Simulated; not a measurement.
# Current across vacuum gaps: Ag(111) / 4.75 Å vacuum / Ag(111) and others, part 2 of 2

Aim: how fast does the conductance fall with the vacuum gap, starting from Ag(111) / 4.75 Å vacuum / Ag(111)?

unnamed code; plane-wave DFT, PBE, PAW files; density and current solved under bias between two reservoirs (Landauer), atoms on ideal sites.

So far, I/V at the lowest positive bias, per cell (G₀): step 2 (the sweep at 4.75 Å) 0.0907.

**3. Gap of 6.5 Å, plane to plane**

The gap changes to 6.5 Å.

The cell differs from the one that the last finished run ended in (c 65.933 → 67.683 Å).

Input file input.yaml:

```yaml
crystal:
  lattice:
    - [2.8893797293, 0.0, 0.0]
    - [-1.4446898646, 2.5022762467, 0.0]
    - [0.0, 0.0, 67.6833733993]
  atoms:
    - { symbol: Ag, position: [0.0, 0.0, 0.103422741] }
    - { symbol: Ag, position: [0.3333333333, 0.6666666667, 0.1382786968] }
    - { symbol: Ag, position: [0.6666666667, 0.3333333333, 0.1731346526] }
    - { symbol: Ag, position: [0.0, 0.0, 0.2079906084] }
    - { symbol: Ag, position: [0.3333333333, 0.6666666667, 0.2428465641] }
    - { symbol: Ag, position: [0.6666666667, 0.3333333333, 0.2777025199] }
    - { symbol: Ag, position: [0.0, 0.0, 0.3125584757] }
    - { symbol: Ag, position: [0.3333333333, 0.6666666667, 0.3474144315] }
    - { symbol: Ag, position: [0.6666666667, 0.3333333333, 0.3822703872] }
    - { symbol: Ag, position: [0.0, 0.0, 0.417126343] }
    - { symbol: Ag, position: [0.3333333333, 0.6666666667, 0.4519822988] }
    - { symbol: Ag, position: [0.0, 0.0, 0.5480177012] }
    - { symbol: Ag, position: [0.3333333333, 0.6666666667, 0.582873657] }
    - { symbol: Ag, position: [0.6666666667, 0.3333333333, 0.6177296128] }
    - { symbol: Ag, position: [0.0, 0.0, 0.6525855685] }
    - { symbol: Ag, position: [0.3333333333, 0.6666666667, 0.6874415243] }
    - { symbol: Ag, position: [0.6666666667, 0.3333333333, 0.7222974801] }
    - { symbol: Ag, position: [0.0, 0.0, 0.7571534359] }
    - { symbol: Ag, position: [0.3333333333, 0.6666666667, 0.7920093916] }
    - { symbol: Ag, position: [0.6666666667, 0.3333333333, 0.8268653474] }
    - { symbol: Ag, position: [0.0, 0.0, 0.8617213032] }
    - { symbol: Ag, position: [0.3333333333, 0.6666666667, 0.896577259] }
kpoints:
  mp_grid: { grid: [8, 8, 1] }
hamiltonian:
  xc: pbe
scf:
  occupations: { method: fermi_dirac, width: 0.1 }
  max_iter: 80
output:
  current_voltage:
    leads: [[4, 5], [15, 16]]
    bias: [0.6]
    kmesh: [16, 16]
    de: 0.036
    electrode_ends: [10, 11]
  write_potential: true
  write_density: true
  volumetric_format: npy
```

Started as:

```console
$ dft run input.yaml --threads 4 --pin off --max-ram 15360MiB --backend cpu --events-out ev --progress --plain --runs-dir out
```

Numbers of over 12 decimals in the logs are rounded to 6 here.

Log:

```text
[...]
Crystal: 22 atoms, lattice volume = 489.353 Å³
Basis set: ecut = 420 eV, 9539 PW (Γ)
Bands: 251, of which v1, the nominal top of the filled ones, is band 209 counted from 1 (208 counted from 0)
Symmetry: 12 space group operations
[...]
k-points: 10 of 64
[...]
k-point 2: bands = [... 205 lower, 9.3814, 9.4029, 9.4029, 9.9948, 9.9998, 10.7225, 10.7303, 11.5448, ... 38 higher]
  k-point 9: bands = [... 205 lower, 14.6148, 14.7482, 14.7489, 14.9381, 14.9391, 15.1751, 15.1761, 15.4392, ... 38 higher]
--- Current–voltage curve ---
[...]
electrodes : end at 30.59 and 37.09 Å
  density    : 267 bands, filled at a thermal energy of 1.000e-1 eV; current at 300 K
[...]
At 0 V the conductance is 2.7769e-7 S, 3.8408e12 S/m².
[key lines of the parts left out:]
SCF converged after 7 iterations
Free energy (F): -166990.430843 eV
Fermi energy:    12.267855 eV
```

The job ended after 3.1 min (4 threads of Arm Neoverse V2, shared host; peak memory 3.7 GiB; 12 min of CPU time).

This step gave:

- free energy: -166990.4308 eV
- energy at zero smearing: -166990.3046 eV
- Fermi energy: 12.27 eV
- conductance at 0 V: 3.84e12 S/m²
- conductance at 0 V per cell: 0.003584 G₀
- current at 0.6 V: 1.61e-7 A
- voltage drop at 0.6 V: 0.5957 V
- I/V at the lowest positive bias, per cell: 0.003456 G₀

Cell area 7.230 Å². The current through one cell, I by bias:

```csv
bias (V),"current through one cell, I (nA)"
0.000,0
0.600,161
```

I/V at 0.6 V is 0.003456 G0 per cell, against 0.09075 at 4.75 Å.

**4. The sweep at 3.25 Å, gap 3.25 A, plane to plane**

The electrodes are moved to 3.25 Å; the physical settings stay.

The cell differs from the one that the last finished run ended in (c 67.683 → 64.433 Å).

Input file input.yaml:

```yaml
crystal:
  lattice:
    - [2.8893797293, 0.0, 0.0]
    - [-1.4446898646, 2.5022762467, 0.0]
    - [0.0, 0.0, 64.4333733993]
  atoms:
    - { symbol: Ag, position: [0.0, 0.0, 0.108639353] }
    - { symbol: Ag, position: [0.3333333333, 0.6666666667, 0.1452534328] }
    - { symbol: Ag, position: [0.6666666667, 0.3333333333, 0.1818675125] }
    - { symbol: Ag, position: [0.0, 0.0, 0.2184815922] }
    - { symbol: Ag, position: [0.3333333333, 0.6666666667, 0.2550956719] }
    - { symbol: Ag, position: [0.6666666667, 0.3333333333, 0.2917097516] }
    - { symbol: Ag, position: [0.0, 0.0, 0.3283238313] }
    - { symbol: Ag, position: [0.3333333333, 0.6666666667, 0.364937911] }
    - { symbol: Ag, position: [0.6666666667, 0.3333333333, 0.4015519908] }
    - { symbol: Ag, position: [0.0, 0.0, 0.4381660705] }
    - { symbol: Ag, position: [0.3333333333, 0.6666666667, 0.4747801502] }
    - { symbol: Ag, position: [0.0, 0.0, 0.5252198498] }
    - { symbol: Ag, position: [0.3333333333, 0.6666666667, 0.5618339295] }
    - { symbol: Ag, position: [0.6666666667, 0.3333333333, 0.5984480092] }
    - { symbol: Ag, position: [0.0, 0.0, 0.635062089] }
    - { symbol: Ag, position: [0.3333333333, 0.6666666667, 0.6716761687] }
    - { symbol: Ag, position: [0.6666666667, 0.3333333333, 0.7082902484] }
    - { symbol: Ag, position: [0.0, 0.0, 0.7449043281] }
    - { symbol: Ag, position: [0.3333333333, 0.6666666667, 0.7815184078] }
    - { symbol: Ag, position: [0.6666666667, 0.3333333333, 0.8181324875] }
    - { symbol: Ag, position: [0.0, 0.0, 0.8547465672] }
    - { symbol: Ag, position: [0.3333333333, 0.6666666667, 0.891360647] }
kpoints:
  mp_grid: { grid: [8, 8, 1] }
hamiltonian:
  xc: pbe
scf:
  occupations: { method: fermi_dirac, width: 0.1 }
  max_iter: 80
output:
  current_voltage:
    leads: [[4, 5], [15, 16]]
    bias: [0.6]
    kmesh: [16, 16]
    de: 0.036
    electrode_ends: [10, 11]
  write_potential: true
  write_density: true
  volumetric_format: npy
```

Log:

```text
[...]
Crystal: 22 atoms, lattice volume = 465.855 Å³
Basis set: ecut = 420 eV, 9095 PW (Γ)
Bands: 251, of which v1, the nominal top of the filled ones, is band 209 counted from 1 (208 counted from 0)
Symmetry: 12 space group operations
[...]
k-points: 10 of 64
[...]
k-point 2: bands = [... 205 lower, 10.2360, 10.2377, 10.3051, 10.7134, 10.9451, 11.4273, 11.7000, 12.2395, ... 38 higher]
  k-point 9: bands = [... 205 lower, 15.4593, 15.5473, 15.6032, 15.7251, 15.8010, 15.9650, 16.0062, 16.1997, ... 38 higher]
--- Current–voltage curve ---
[...]
electrodes : end at 30.59 and 33.84 Å
  density    : 265 bands, filled at a thermal energy of 1.000e-1 eV; current at 300 K
[...]
At 0 V the conductance is 4.3859e-5 S, 6.0663e14 S/m².
[key lines of the parts left out:]
SCF converged after 8 iterations
Free energy (F): -166990.759440 eV
Fermi energy:    13.105553 eV
```

It took 3.3 min on 4 threads; peak memory 3.5 GiB.

Numbers from this step:

* free energy: -166990.7594 eV
* energy at zero smearing: -166990.6299 eV
* Fermi energy: 13.11 eV
* conductance at 0 V: 6.07e14 S/m²
* conductance at 0 V per cell: 0.5661 G₀
* current at 0.6 V: 2.60e-5 A
* voltage drop at 0.6 V: 0.3378 V
* I/V at the lowest positive bias, per cell: 0.5583 G₀

Cell area 7.230 Å². Table of current through one cell, I by bias:

```csv
bias (V),"current through one cell, I (μA)"
0.000,0
0.600,26.0
```

I/V at 0.6 V is 0.5583 G0 per cell, against 0.003456 at 6.5 Å.

By hand for the two widest gaps: β = ln(0.0907/0.00346) / (6.5 − 4.75) Å = 1.87 Å⁻¹, and ħ²β²/8m = 0.9525 eV Å² × β² = 3.32 eV.

**5. All levels side by side**

Times are for 4 threads of Arm Neoverse V2, shared host. The series side by side:

```csv
no.,"gap (A, plane to plane)","I/V at the lowest positive bias, per cell (G₀)",current at 0.6 V (A),time,memory (GiB)
1,3.25,0.5583,2.60e-5,3.3 min,3.5
2,4.75,0.09075,4.22e-6,3.2 min,4.0
3,6.5,0.003456,1.61e-7,3.1 min,3.7
```

The runs together. Table of transmission per spin at 0 V, zone mean by energy, zero at the Fermi level:

```csv
energy (eV),3.25,4.75,6.5
-0.288,0.542,0.0904,0.00309
-0.252,0.549,0.0931,0.00323
-0.216,0.555,0.0958,0.00337
-0.180,0.560,0.0987,0.00351
-0.144,0.564,0.102,0.00362
-0.108,0.566,0.105,0.00367
-0.072,0.566,0.107,0.00358
-0.036,0.561,0.0909,0.00334
0.000,0.565,0.0934,0.00352
0.036,0.569,0.0960,0.00371
0.072,0.573,0.0986,0.00393
0.108,0.577,0.101,0.00416
0.144,0.581,0.104,0.00441
0.180,0.585,0.107,0.00468
0.216,0.589,0.110,0.00498
0.252,0.592,0.114,0.00530
0.288,0.596,0.117,0.00566
```

**6. What came out**

```yaml
i_v_at_0p6_v_gap_3p25_a: 0.5583 G0 per cell
i_v_at_0p6_v_gap_4p75_a: 0.09075 G0 per cell
i_v_at_0p6_v_gap_6p5_a: 0.003456 G0 per cell
decay_constant_beta_over_all_gaps: 1.57 Å⁻¹
decay_constant_beta_between_the_two_widest_gaps: 1.87 Å⁻¹
apparent_barrier_2beta_2_8m_from_the_widest_gaps: 3.32 eV
```

In words: Between the two widest gaps the current (at 0.6 V) falls by a factor of 6.5 per ångström (β = 1.9 Å⁻¹), an apparent barrier of 3.3 eV. The gaps are counted from plane to plane of nuclei. Over all gaps β is 1.6 Å⁻¹, lower, since the current saturates towards contact (0.56 G0 per cell at 3.25 Å). An apparent barrier under the work function is expected while the two surface potentials overlap. At 0.6 V the share of the bias that falls between the cuts in the two leads rises from 56 % at 3.25 Å to 99.3 % at 6.5 Å. On every other k-point the current at 6.5 Å differs by up to 23 % (at 0.6 V), so the mesh isn't converged.

[Logs are printed without paths, hosts, clocks, repeated set-up lines and the standing remarks that a program may print on its own settings, such as how far it seeks lower states.]

[Hosts, paths, dates, database ids (printed as entryN), source tags and the programs' standing remarks are cut or masked in the printed files.]
